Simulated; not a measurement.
# Calculated records

```
! title: Simulated STM of Al(110)-(3x1)-Tl surface alloy
! method: plane-wave DFT, LDA, built-in PAW; Tersoff-Hamann images (and 1 further level or step)
! program: unnamed code
! settings of one run: cutoff 420 eV, 16×8×1 k-mesh, Fermi-Dirac occupations, smearing width 0.05 eV, surface Al(110)-(3x1)-Tl surface alloy, biases (-0.05, -0.4, -1.2, 0.05, 0.4, 1.2) V, heights (3.5) Å
! cost: 4 runs, 8.2 min in all on 2 threads of Arm Neoverse N1, shared host (the runs of this entry)
! notes: The program’s warnings: xc potential rough in thin density. Windows of 0.1 eV or less hold few states of the mesh, so their images are sensitive to sampling. The in-plane cell was held at the value typed in, not relaxed. Spin-orbit coupling is left out, which matters for the bands of elements this heavy.
! work function: 4.08 eV
! filled states, sample bias -0.05 V, setpoint the mean density at 3.5 Å: corrugation 2.3 Å, highest 1.2 Å off the nearest upper atom (Tl)
! filled states, sample bias -0.4 V, setpoint the mean density at 3.5 Å: corrugation 0.34 Å, highest over Tl
! filled states, sample bias -1.2 V, setpoint the mean density at 3.5 Å: corrugation 0.64 Å, highest over Tl
! empty states, sample bias +0.05 V, setpoint the mean density at 3.5 Å: corrugation 1.7 Å, highest over Tl
! empty states, sample bias +0.4 V, setpoint the mean density at 3.5 Å: corrugation 0.70 Å, highest over Tl
! empty states, sample bias +1.2 V, setpoint the mean density at 3.5 Å: corrugation 0.73 Å, highest over Tl
CELL_PARAMETERS angstrom
4.05000 0.00000 0.00000
0.00000 8.59135 0.00000
0.00000 0.00000 23.41156
ATOMIC_POSITIONS crystal
Al 0.00000 0.00000 0.36307
Al 0.00000 0.33333 0.36307
Al 0.00000 0.66667 0.36307
Al 0.50000 0.16667 0.42423
Al 0.50000 0.50000 0.42423
Al 0.50000 0.83333 0.42423
Al 0.00000 0.99839 0.48046
Al 0.00000 0.33494 0.48046
Al 0.00000 0.66667 0.48382
Al 0.50000 0.16667 0.53990
Al 0.50000 0.49810 0.54191
Al 0.50000 0.83523 0.54191
Al 0.00000 0.00881 0.59563
Al 0.00000 0.32452 0.59563
Tl 0.00000 0.66667 0.62223
```

[Logs are printed without paths, hosts, clocks, repeated set-up lines and the standing remarks that a program may print on its own settings, such as how far it seeks lower states.]

[Hosts, paths, dates, database ids (printed as entryN), source tags and the programs' standing remarks are cut or masked in the printed files.]
